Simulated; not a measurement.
# Static equation of state of AlAs/InAs superlattice along [001] (512 atoms)

The cell holds 512 atoms: 160 Al, 256 As and 96 In. Cell: a = 16.754 Å, b = 16.752 Å, c = 46.790 Å, α = 90.0°, β = 90.0°, γ = 90.0°. It derives from AlAs and InAs. The starting structure: Zinc-blende lattice with in-plane constant 6.058 Å; 5 periods of AlAs and 3 of InAs along [001], 4 x 4 in-plane cells; the two parts stretched along z by 0.8916 and 1.0; not relaxed, displaced by a Gaussian of 0.02 Å. Regions: AlAs, 320 atoms (160 Al and 160 As); InAs, 192 atoms (96 In and 96 As).

Calculated with an electronic-structure code: Kohn-Sham DFT, PBE, PAW (set soft_2), plane waves; cutoff 420 eV, Γ point, gaussian smearing of 0.025 eV. Cell and atoms were relaxed first, to V0 = 25.649 Å³ an atom at a residual P0 = 0.021 GPa. The cell was then scaled evenly, and the atoms were relaxed at each volume.

| volume (Å³/atom) | pressure (GPa) |
| --- | --- |
| 23.084 | 7.972 |
| 24.110 | ? |
| 24.880 | 1.969 |
| 26.419 | -1.628 |
| 27.188 | -2.985 |

Task: Fit the third-order Birch–Murnaghan equation to the rows given and interpolate to the withheld row.

Worked fit:

Take the Eulerian strain f = ½[(V0/V)^(2/3) − 1] and the normalised pressure F = (P − P0) / [3f(1 + 2f)^(5/2)]. The third-order Birch–Murnaghan equation is then the line F = B0 + (3/2)B0(B′ − 4) f, so u = f and v = F.

```
      u = f  v = F (GPa)
  0.0363832      61.1079
  0.0102569      60.1784
-0.00975657      59.1909
 -0.0190505      57.9593
```

With n = 4: mean u = 0.00445824, mean v = 59.6091, Σ(u − ū)² = 0.0018075, Σ(u − ū)(v − v̄) = 0.095877. Slope b = 0.095877 / 0.0018075 = 53.043; intercept a = v̄ − b ū = 59.373.

So B0 = a = 59.4 GPa and B′ = 4 + 2b/(3a) = 4.60. At the withheld volume f = 0.02106, F = a + b f = 60.49 GPa, and P = P0 + 3f(1 + 2f)^(5/2) F.

Prediction at 24.110: 4.257 GPa. The run gave 4.268 GPa, so the fit is low by 0.011 GPa (0.25 % of the value).

Among the rows given, the largest miss of the fit is at 23.084, by 0.025 GPa (0.23 % of the range of the table).

Limits: Static cells at zero temperature; the cell shape is held. The program notes that the SCF threshold of these relaxations is loose for the stress. Only the Γ point is sampled, in a cell whose shortest periodic width is 17 Å.

Wall times in the study that this comes from, which may hold more runs than are used here (PBE, Al5In3As8, 512 atoms, k-mesh 1×1×1, cutoff 420 eV), all on 1 × NVIDIA GB200 (shared by up to 2 runs) with 32 threads of Arm Neoverse V2, shared host:

| run | runs | wall time |
| --- | --- | --- |
| SCF and DOS | 1 | 34 s |
| relaxation of atoms | 5 | 40 to 45 s each |

[Logs are printed without paths, hosts, clocks, repeated set-up lines and the standing remarks that a program may print on its own settings, such as how far it seeks lower states.]

[Hosts, paths, dates, database ids (printed as entryN), source tags and the programs' standing remarks are cut or masked in the printed files.]
